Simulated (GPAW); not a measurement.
## Work function of O/Ni(100) at several levels

How far do functional and basis move the work function of O/Ni(100)?

Calculated with GPAW 26.7.0; GPAW, PAW setups; slab in vacuum, relaxation, in the first sound run; inputs show where later runs differ.

## (1) The starting structure

The cell holds 5 atoms: 4 Ni and 1 O. Its edges and angles: a = 2.489 Å, b = 2.489 Å, c = 23.996 Å, α = 90.0°, β = 90.0°, γ = 90.0°. Vacuum lies along c.

## (2) Relaxation

The atoms are relaxed first, since the surface dipole, and with it the work function, follows the positions of the outer layers. The lowest 2 atoms are held at bulk positions and keep their forces.

The input, run.py:

```python
import json
import numpy as np
from ase import Atoms
from ase.constraints import FixAtoms
from ase.optimize import BFGS
from gpaw import GPAW, PW

slab = Atoms(
    ['Ni', 'Ni', 'Ni', 'Ni', 'O'],
    positions=[
        [1.24451, 1.24451, 9.00000],
        [0.00000, 0.00000, 10.76000],
        [1.24451, 1.24451, 12.52000],
        [0.00000, 0.00000, 14.28000],
        [1.24451, 1.24451, 14.99582]],
    cell=[[2.48902, 0.0, 0.0], [0.0, 2.48902, 0.0], [0.0, 0.0, 23.99582]],
    pbc=[True, True, False],
    magmoms=[0.7, 0.7, 0.7, 0.7, 0.0])

slab.calc = GPAW(mode=PW(500), xc='PBE', kpts={'size': (13, 13, 1), 'gamma': True},
                 occupations={'name': 'fermi-dirac', 'width': 0.1}, nbands='160%',
                 convergence={'density': 1e-05}, maxiter=200,
                 poissonsolver={'dipolelayer': 'xy'},
                 symmetry={'tolerance': 1e-3, 'extra_ids': [1, 1, 0, 0, 0]}, txt='slab.txt')
result = {}
slab.set_constraint(FixAtoms([0, 1]))
path = []
opt = BFGS(slab, maxstep=0.2)
opt.attach(lambda: path.append((slab.get_potential_energy(), slab.positions.tolist(), slab.get_forces().tolist())))
result['relaxed'] = bool(opt.run(fmax=0.03, steps=40))
result['path'] = path
energy = slab.get_potential_energy()
fermi = slab.calc.get_fermi_level()
v = slab.calc.get_electrostatic_potential().mean((0, 1)) - fermi
n = slab.calc.get_pseudo_density().mean((0, 1))
L = slab.cell[2, 2]
z = np.arange(len(v)) * L / len(v)
low, high = slab.positions[:, 2].min(), slab.positions[:, 2].max()
below, above = np.interp([low - 6.8, high + 6.8], z, v)
slopes = [np.interp(x, z, np.gradient(v, z)) for x in (low - 6.8, high + 6.8)]
eps = np.array([[slab.calc.get_eigenvalues(k, s) for k in range(len(slab.calc.get_ibz_k_points()))]
                for s in range(slab.calc.get_number_of_spins())]) - fermi
top, bottom = eps[eps < 0].max(), eps[eps > 0].min()
dipole = slab.get_dipole_moment()[2]
print(f'energy {energy:.4f} eV, Fermi level {fermi:.4f} eV, dipole {dipole:.5f} e A')
print(f'potential 6.8 A off the faces, from the Fermi level: lower {below:.4f} eV, upper {above:.4f} eV')
print(f'slope of the potential there: lower {slopes[0]:.5f}, upper {slopes[1]:.5f} eV/A')
print(f'nearest levels on the mesh: {top:.4f} and {bottom:.4f} eV')
print('magnetic moment', round(slab.get_magnetic_moment(), 3))
result.update(energy=energy, fermi=fermi, dipole=dipole, below=below, above=above, slopes=slopes, edges=[top, bottom],
              z=z.tolist(), v=v.tolist(), n=n.tolist(), positions=slab.positions.tolist(),
              forces=slab.get_forces(apply_constraint=False).tolist(), moments=slab.get_magnetic_moments().tolist())
json.dump(result, open('result.json', 'w'))
```

Command:

```sh
OMP_NUM_THREADS=1 OPENBLAS_NUM_THREADS=1 python run.py
```

The log of the run:

```text
Step          Energy          fmax
BFGS:    0      -33.033270        1.128006
BFGS:    1      -33.058444        0.906130
BFGS:    2      -33.116625        0.259867
BFGS:    3      -33.118824        0.235015
BFGS:    4      -33.126140        0.355275
BFGS:    5      -33.082988        1.227971
BFGS:    6      -33.139731        0.670052
BFGS:    7      -33.144411        0.428529
BFGS:    8      -33.151538        0.375439
BFGS:    9      -33.171363        0.028435
energy -33.0547 eV, Fermi level -0.7079 eV, dipole -0.03550 e A
potential 6.8 A off the faces, from the Fermi level: lower 4.9343 eV, upper 5.9504 eV
slope of the potential there: lower -0.00080, upper -0.00006 eV/A
nearest levels on the mesh: -0.0008 and 0.0023 eV
magnetic moment 2.187
```

Run time: 3 h. Hardware: 1 thread of Arm Neoverse N1, shared host; peak memory 0.42 GiB.

Step by step:

```tsv
step	energy less that of the first step (eV)	largest force (eV/Å)
1	0.0000	1.1280
2	-0.0255	0.9061
3	-0.0848	0.2599
4	-0.0871	0.2350
5	-0.0942	0.3553
6	-0.0492	1.2280
7	-0.1072	0.6701
8	-0.1122	0.4285
9	-0.1192	0.3754
10	-0.1384	0.0284
```

The atoms that moved most (Å):

```tsv
atom	dx	dy	dz	length
O5	0.000	0.000	0.223	0.223
Ni4	0.000	0.000	0.206	0.206
Ni3	0.000	0.000	-0.025	0.025
```

Final coordinates:

```xyz
5
Lattice="2.4890 0.0000 0.0000 0.0000 2.4890 0.0000 0.0000 0.0000 23.9958" Properties=species:S:1:pos:R:3
Ni    1.2445    1.2445    9.0000
Ni    0.0000    0.0000   10.7600
Ni    1.2445    1.2445   12.4951
Ni    0.0000    0.0000   14.4857
O     1.2445    1.2445   15.2189
```

Numbers from this step:

```
dipole along the normal                    : -0.03550 e·Å
levels nearest the Fermi level on the mesh : -8.27e-4, 0.002304 eV from the Fermi level
upper work function                        : 5.950 eV
lower work function                        : 4.934 eV
site moments                               : 0.7847, 0.7004, 0.6633, 0.1286, 0.01776 μB
sum of the site moments                    : 2.295 μB
```

Table of electrostatic potential energy of an electron (without an applied field's), less the Fermi level, planar mean by z:

z (Å), electrostatic potential energy of an electron (without an applied field's), less the Fermi level, planar mean (eV) and a bar from the least value:
```
      0.0        5.4 #############################
      0.5        4.9 #############################
      1.0        4.9 #############################
      1.5        4.9 #############################
      2.0        4.9 #############################
      2.5        4.9 #############################
      3.0        4.9 #############################
      3.5        4.9 #############################
      4.0        4.9 #############################
      4.5        4.9 #############################
      5.0        4.9 #############################
      5.5        4.9 #############################
      6.0        4.9 #############################
      6.5        4.9 #############################
      7.0        4.7 ############################
      7.5        4.1 ############################
      8.0        1.8 #########################
      8.5       -6.0 ###############
      9.0      -15.6 ###
      9.5       -6.4 ###############
     10.0       -2.7 ###################
     10.5      -12.4 #######
     11.0      -12.9 #######
     11.5       -3.0 ###################
     12.0       -6.7 ##############
     12.5      -15.7 ###
     13.0       -6.3 ###############
     13.5       -0.7 ######################
     14.0       -7.5 #############
     14.5      -18.2 
     15.0      -17.4 #
     15.5       -6.7 ##############
     16.0        4.0 ############################
     16.5        5.7 ##############################
     17.0        5.9 ##############################
     17.5        5.9 ##############################
     18.0        5.9 ##############################
     18.5        6.0 ##############################
     19.0        6.0 ##############################
     19.5        6.0 ##############################
     20.0        6.0 ##############################
     20.5        6.0 ##############################
     21.0        6.0 ##############################
     21.5        6.0 ##############################
     22.0        6.0 ##############################
     22.5        6.0 ##############################
     23.0        5.9 ##############################
     23.5        5.9 ##############################
```

Table of pseudo valence density, planar mean by z:

```tsv
z (Å)	pseudo valence density, planar mean (e/Å³)
5.5	1.9e-4
6.0	6.8e-4
6.5	0.00243
7.0	0.00894
7.5	0.0315
8.0	0.122
8.5	0.840
9.0	3.26
9.5	0.925
10.0	0.408
10.5	2.19
11.0	2.31
11.5	0.432
12.0	0.946
12.5	3.27
13.0	0.859
13.5	0.276
14.0	0.894
14.5	3.27
15.0	1.60
15.5	0.886
16.0	0.166
16.5	0.0222
17.0	0.00353
17.5	5.5e-4
18.0	9.7e-5
```

Site moment by atom:

```tsv
atom	site moment (μB)
Ni1	0.785
Ni2	0.700
Ni3	0.663
Ni4	0.129
O5	0.018
```

The relaxation lowered the energy of the cell by 0.138 eV (energies extrapolated to zero smearing; the optimiser's log prints free energies). The largest force left on a free atom is 0.028 eV/Å.

## (3) Plane waves, PBE

The work function is the vacuum plateau of the electrostatic potential less the Fermi level; a dipole layer lets the two faces have plateaus of their own.

This step: GPAW, PAW setups; slab in vacuum (GPAW 26.7.0).

Edit run.py of step 2 so:

```diff
@@ -3,4 +3,2 @@
 from ase import Atoms
-from ase.constraints import FixAtoms
-from ase.optimize import BFGS
 from gpaw import GPAW, PW
@@ -12,5 +10,5 @@
         [0.00000, 0.00000, 10.76000],
-        [1.24451, 1.24451, 12.52000],
-        [0.00000, 0.00000, 14.28000],
-        [1.24451, 1.24451, 14.99582]],
+        [1.24451, 1.24451, 12.49505],
+        [0.00000, 0.00000, 14.48570],
+        [1.24451, 1.24451, 15.21893]],
     cell=[[2.48902, 0.0, 0.0], [0.0, 2.48902, 0.0], [0.0, 0.0, 23.99582]],
@@ -23,10 +21,4 @@
                  poissonsolver={'dipolelayer': 'xy'},
-                 symmetry={'tolerance': 1e-3, 'extra_ids': [1, 1, 0, 0, 0]}, txt='slab.txt')
+                 symmetry={'tolerance': 1e-3}, txt='slab.txt')
 result = {}
-slab.set_constraint(FixAtoms([0, 1]))
-path = []
-opt = BFGS(slab, maxstep=0.2)
-opt.attach(lambda: path.append((slab.get_potential_energy(), slab.positions.tolist(), slab.get_forces().tolist())))
-result['relaxed'] = bool(opt.run(fmax=0.03, steps=40))
-result['path'] = path
 energy = slab.get_potential_energy()
```

The log of the run:

```text
energy -33.0547 eV, Fermi level -0.7079 eV, dipole -0.03534 e A
potential 6.8 A off the faces, from the Fermi level: lower 4.9344 eV, upper 5.9506 eV
slope of the potential there: lower -0.00083, upper -0.00003 eV/A
nearest levels on the mesh: -0.0009 and 0.0022 eV
magnetic moment 2.187
```

The job ended after 20 min (1 thread; peak memory 0.42 GiB).

This step gave:

```yaml
dipole_along_the_normal: -0.03534 e·Å
levels_nearest_the_fermi_level_on_the_mesh: -8.51e-4, 0.002230 eV from the Fermi level
upper_work_function: 5.951 eV
site_moments: 0.7847, 0.7004, 0.6632, 0.1283, 0.01769 μB
sum_of_the_site_moments: 2.294 μB
```

The electrostatic potential energy of an electron (without an applied field's), less the Fermi level, planar mean oscillates, so the rows of the table below give means over windows of 1.73 Å about each position, cut where the curve ends. Its maxima inside the range that stand out by 2 % of the span (Å: eV): 9.9: -2.12, 11.6: -2.40, 13.4: -0.709, 14.9: -16.7. Its minima: 9.0: -15.7, 10.8: -16.0, 12.5: -15.8, 14.6: -18.2, 15.2: -18.3.

Table of electrostatic potential energy of an electron (without an applied field's), less the Fermi level, planar mean by z; means over each step:

```tsv
z (Å)	electrostatic potential energy of an electron (without an applied field's), less the Fermi level, planar mean (eV)
0.86	4.99
2.59	4.93
4.32	4.93
6.05	4.89
7.78	1.32
9.51	-8.38
11.24	-8.68
12.97	-7.53
14.70	-14.1
16.43	4.43
18.16	5.95
19.89	5.95
21.62	5.95
23.35	5.91
```

The pseudo valence density, planar mean oscillates, so the rows of the table below give means over windows of 1.73 Å about each position, cut where the curve ends. Its maxima inside the range that stand out by 2 % of the span (Å: e/Å³): 9.0: 3.33, 10.8: 3.35, 12.5: 3.34, 14.6: 3.31. Its minima: 9.8: 0.387, 11.7: 0.399, 13.4: 0.269.

Table of pseudo valence density, planar mean by z; means over each step:

```tsv
z (Å)	pseudo valence density, planar mean (e/Å³)
4.32	1.9e-5
6.05	0.00161
7.78	0.228
9.51	1.46
11.24	1.49
12.97	1.37
14.70	1.85
16.43	0.126
18.16	1.9e-4
```

Force by atom:

```tsv
atom	x (eV/Å)	y (eV/Å)	z (eV/Å)	size
Ni1	0.000	0.000	0.241	0.241
Ni2	0.000	0.000	-0.360	0.360
Ni3	0.000	0.000	0.028	0.028
Ni4	0.000	0.000	0.026	0.026
O5	0.000	0.000	-0.016	0.016
```

The potential is flat to 8.3e-4 eV/Å where it is read, so the vacuum is wide enough.

## (4) Self-consistent run: xc = "revPBE"

The same geometry under revPBE, to see how far the functional moves the levels against the vacuum.

Edit run.py of step 3 so:

```diff
@@ -17,3 +17,3 @@
 
-slab.calc = GPAW(mode=PW(500), xc='PBE', kpts={'size': (13, 13, 1), 'gamma': True},
+slab.calc = GPAW(mode=PW(500), xc='revPBE', kpts={'size': (13, 13, 1), 'gamma': True},
                  occupations={'name': 'fermi-dirac', 'width': 0.1}, nbands='160%',
```

The log of the run:

```text
energy -31.1615 eV, Fermi level -0.5731 eV, dipole -0.03491 e A
potential 6.8 A off the faces, from the Fermi level: lower 4.7916 eV, upper 5.7951 eV
slope of the potential there: lower -0.00083, upper -0.00003 eV/A
nearest levels on the mesh: -0.0004 and 0.0062 eV
magnetic moment 2.209
```

Run time: 26 min. Hardware: 1 thread; peak memory 0.42 GiB.

This step gave:

```yaml
dipole_along_the_normal: -0.03491 e·Å
levels_nearest_the_fermi_level_on_the_mesh: -3.81e-4, 0.006204 eV from the Fermi level
upper_work_function: 5.795 eV
lower_work_function: 4.792 eV
site_moments: 0.7903, 0.7071, 0.6720, 0.1359, 0.01914 μB
sum_of_the_site_moments: 2.325 μB
```

The electrostatic potential energy of an electron (without an applied field's), less the Fermi level, planar mean oscillates, so the rows of the table below give means over windows of 1.73 Å about each position, cut where the curve ends. Its maxima inside the range that stand out by 2 % of the span (Å: eV): 9.9: -2.25, 11.6: -2.52, 13.4: -0.826, 14.9: -16.8. Its minima: 9.0: -15.8, 10.8: -16.1, 12.5: -15.9, 14.6: -18.3, 15.2: -18.4.

The electrostatic potential energy of an electron (without an applied field's), less the Fermi level, planar mean by z; means over each step:

```tsv
z (Å)	electrostatic potential energy of an electron (without an applied field's), less the Fermi level, planar mean (eV)
0.86	4.85
2.59	4.79
4.32	4.79
6.05	4.74
7.78	1.20
9.51	-8.49
11.24	-8.79
12.97	-7.64
14.70	-14.2
16.43	4.29
18.16	5.79
19.89	5.80
21.62	5.80
23.35	5.76
```

The pseudo valence density, planar mean oscillates, so the rows of the table below give means over windows of 1.73 Å about each position, cut where the curve ends. Its maxima inside the range that stand out by 2 % of the span (Å: e/Å³): 9.0: 3.33, 10.8: 3.35, 12.5: 3.34, 14.6: 3.31. Its minima: 9.8: 0.386, 11.7: 0.398, 13.4: 0.269.

Pseudo valence density, planar mean against z; means over each step:

```tsv
z (Å)	pseudo valence density, planar mean (e/Å³)
4.32	2.0e-5
6.05	0.00159
7.78	0.228
9.51	1.46
11.24	1.49
12.97	1.37
14.70	1.85
16.43	0.126
18.16	2.0e-4
```

Force by atom:

```tsv
atom	x (eV/Å)	y (eV/Å)	z (eV/Å)	size
Ni1	0.000	0.000	0.067	0.067
Ni2	0.000	0.000	-0.365	0.365
Ni3	0.000	0.000	0.079	0.079
Ni4	0.000	0.000	-0.099	0.099
O5	0.000	0.000	0.222	0.222
```

The upper face's work function is 5.795 eV, against 5.951 eV in the first plane-wave PBE run at this geometry.

## (5) Self-consistent run: xc = "vdW-DF2"

The same geometry under vdW-DF2, to see how far the functional moves the levels against the vacuum (the van der Waals functionals take revPBE setups).

Edit run.py of step 4 so:

```diff
@@ -17,3 +17,3 @@
 
-slab.calc = GPAW(mode=PW(500), xc='revPBE', kpts={'size': (13, 13, 1), 'gamma': True},
+slab.calc = GPAW(mode=PW(500), xc='vdW-DF2', kpts={'size': (13, 13, 1), 'gamma': True},
                  occupations={'name': 'fermi-dirac', 'width': 0.1}, nbands='160%',
```

The log of the run:

```text
energy -258.5512 eV, Fermi level -1.0029 eV, dipole -0.04106 e A
potential 6.8 A off the faces, from the Fermi level: lower 5.3046 eV, upper 6.4885 eV
slope of the potential there: lower -0.00083, upper 0.00001 eV/A
nearest levels on the mesh: -0.0015 and 0.0048 eV
magnetic moment 1.987
```

It took 25 min on 1 thread; peak memory 0.55 GiB.

This step gave:

| Quantity | Value |
| --- | --- |
| dipole along the normal | -0.04106 e·Å |
| levels nearest the Fermi level on the mesh | -0.001525, 0.004842 eV from the Fermi level |
| upper work function | 6.489 eV |
| lower work function | 5.305 eV |
| site moments | 0.7145, 0.6462, 0.5987, 0.1069, 0.01500 μB |
| sum of the site moments | 2.081 μB |

The upper face's work function is 6.489 eV, against 5.951 eV in the first plane-wave PBE run at this geometry.

## (6) Self-consistent run: xc = "LDA"

The same geometry under LDA, to see how far the functional moves the levels against the vacuum.

Edit run.py of step 5 so:

```diff
@@ -17,3 +17,3 @@
 
-slab.calc = GPAW(mode=PW(500), xc='vdW-DF2', kpts={'size': (13, 13, 1), 'gamma': True},
+slab.calc = GPAW(mode=PW(500), xc='LDA', kpts={'size': (13, 13, 1), 'gamma': True},
                  occupations={'name': 'fermi-dirac', 'width': 0.1}, nbands='160%',
```

The log of the run:

```text
energy -38.1558 eV, Fermi level -1.1255 eV, dipole -0.03828 e A
potential 6.8 A off the faces, from the Fermi level: lower 5.2882 eV, upper 6.3900 eV
slope of the potential there: lower -0.00084, upper -0.00003 eV/A
nearest levels on the mesh: -0.0070 and 0.0022 eV
magnetic moment 2.055
```

Elapsed: 20 min, on 1 thread; peak memory 0.41 GiB.

This step gave:

```
dipole along the normal                    : -0.03828 e·Å
levels nearest the Fermi level on the mesh : -0.006963, 0.002208 eV from the Fermi level
upper work function                        : 6.390 eV
lower work function                        : 5.288 eV
site moments                               : 0.7495, 0.6594, 0.6129, 0.09212, 0.01276 μB
sum of the site moments                    : 2.127 μB
```

The electrostatic potential energy of an electron (without an applied field's), less the Fermi level, planar mean oscillates, so the rows of the table below give means over windows of 1.73 Å about each position, cut where the curve ends. Its maxima inside the range that stand out by 2 % of the span (Å: eV): 9.9: -1.61, 11.6: -1.89, 13.4: -0.233, 14.9: -16.3. Its minima: 9.0: -15.3, 10.8: -15.5, 12.5: -15.3, 14.6: -17.8, 15.2: -17.9.

The electrostatic potential energy of an electron (without an applied field's), less the Fermi level, planar mean by z; means over each step:

z (Å), electrostatic potential energy of an electron (without an applied field's), less the Fermi level, planar mean (eV) and a bar from the least value:
```
     0.86        5.3 ############################
     2.59        5.3 ############################
     4.32        5.3 ############################
     6.05        5.2 ############################
     7.78        1.7 #######################
     9.51       -7.9 #########
    11.24       -8.2 ########
    12.97       -7.1 ##########
    14.70      -13.7 
    16.43        4.9 ############################
    18.16        6.4 ##############################
    19.89        6.4 ##############################
    21.62        6.4 ##############################
    23.35        6.3 ##############################
```

The upper face's work function is 6.390 eV, against 5.951 eV in the first plane-wave PBE run at this geometry.

## (7) Self-consistent run: xc = "RPBE"

The same geometry under RPBE, to see how far the functional moves the levels against the vacuum.

Edit run.py of step 6 so:

```diff
@@ -17,3 +17,3 @@
 
-slab.calc = GPAW(mode=PW(500), xc='LDA', kpts={'size': (13, 13, 1), 'gamma': True},
+slab.calc = GPAW(mode=PW(500), xc='RPBE', kpts={'size': (13, 13, 1), 'gamma': True},
                  occupations={'name': 'fermi-dirac', 'width': 0.1}, nbands='160%',
```

The log of the run:

```text
energy -30.7534 eV, Fermi level -0.5457 eV, dipole -0.03523 e A
potential 6.8 A off the faces, from the Fermi level: lower 4.7674 eV, upper 5.7804 eV
slope of the potential there: lower -0.00082, upper -0.00003 eV/A
nearest levels on the mesh: -0.0001 and 0.0078 eV
magnetic moment 2.217
```

The job ended after 23 min (1 thread; peak memory 0.42 GiB).

Numbers from this step:

- dipole along the normal: -0.03523 e·Å
- levels nearest the Fermi level on the mesh: -1.28e-4, 0.007783 eV from the Fermi level
- upper work function: 5.780 eV
- lower work function: 4.767 eV
- site moments: 0.7925, 0.7096, 0.6752, 0.1389, 0.01962 μB
- sum of the site moments: 2.336 μB

The electrostatic potential energy of an electron (without an applied field's), less the Fermi level, planar mean by z:

```tsv
z (Å)	electrostatic potential energy of an electron (without an applied field's), less the Fermi level, planar mean (eV)
0.0	5.27
0.5	4.77
1.0	4.77
1.5	4.77
2.0	4.77
2.5	4.77
3.0	4.77
3.5	4.77
4.0	4.77
4.5	4.76
5.0	4.76
5.5	4.76
6.0	4.74
6.5	4.69
7.0	4.52
7.5	3.89
8.0	1.64
8.5	-6.18
9.0	-15.8
9.5	-6.60
10.0	-2.82
10.5	-12.6
11.0	-13.0
11.5	-3.15
12.0	-6.83
12.5	-15.8
13.0	-6.41
13.5	-0.901
14.0	-7.70
14.5	-18.3
15.0	-17.5
15.5	-6.89
16.0	3.88
16.5	5.49
17.0	5.73
17.5	5.77
18.0	5.78
18.5	5.78
19.0	5.78
19.5	5.78
20.0	5.78
20.5	5.78
21.0	5.78
21.5	5.78
22.0	5.78
22.5	5.78
23.0	5.78
23.5	5.78
```

The upper face's work function is 5.780 eV, against 5.951 eV in the first plane-wave PBE run at this geometry.

(Part 1 of 2 ends here.)

[Logs are printed without paths, hosts, clocks, repeated set-up lines and the standing remarks that a program may print on its own settings, such as how far it seeks lower states.]

[Hosts, paths, dates, database ids (printed as entryN), source tags and the programs' standing remarks are cut or masked in the printed files.]
